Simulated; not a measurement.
# Does disorder add resistance in series? Ir(111) layers with 75 % Os

Two lengths of the disordered region are known. What area resistance does the third give?

Set-up. Plane waves with PAW datasets at their recommended cutoffs (420 eV for most), Fermi-Dirac smearing; ballistic transmission by layer matching. The area resistance is RA = A (h/2e²)(1/T − 1/N), with T the zone-mean transmission per spin and N the lead's channels, both averaged over a few energies near the Fermi level; for magnets each spin is taken apart, with h/e², and the two conduct in parallel. Lateral cell 2x2, PBE, a fresh random draw for each length.

Results; the value marked ? is to be predicted:

| length (Å) | channels N | RA (fΩ m²) |
| --- | --- | --- |
| 8.87 | 6.047 | 0.337 |
| 17.7 | 6.060 | 0.466 |
| 26.6 | 6.060 | ? |

Worked fit:

Ohm's law makes RA linear in the length: the slope is (0.466 − 0.337)/(17.7 − 8.87) = 0.0145 fΩ m² per Å, or 15 µΩ cm. Then 0.466 + 0.0145 × 8.87. Predicted: 0.595 fΩ m².

What the run gave:

0.644 fΩ m², so the prediction is 7.6 % too low. The three lengths together give 17 µΩ cm. The two increments are 0.13 and 0.18 fΩ m²; with one draw for each length, their difference can't be told from scatter.

Caveats: The scatterers repeat sideways with the small cell. The slope is a raw one; a model of isotropic scattering puts it 1.04 times the bulk value over these lengths. Atoms sit unrelaxed on the host's lattice, and the pair may not mix at random in practice. Spin-orbit coupling is left out, which matters for Ir and Os.

Measured cost of this study's runs, whether or not they are used above (SCF and transmission, PBE, k-mesh 5×5×1, cutoff 420 eV), all on 8 threads of Intel Xeon Platinum 8223CL at 3.00GHz (Skylake/Cascade Lake), shared host:

| formula | atoms | wall time |
| --- | --- | --- |
| Ir7Os3 | 40 | 2.4 min |
| Ir4Os3 | 56 | 4.4 min |
| IrOs | 72 | 7.2 min |
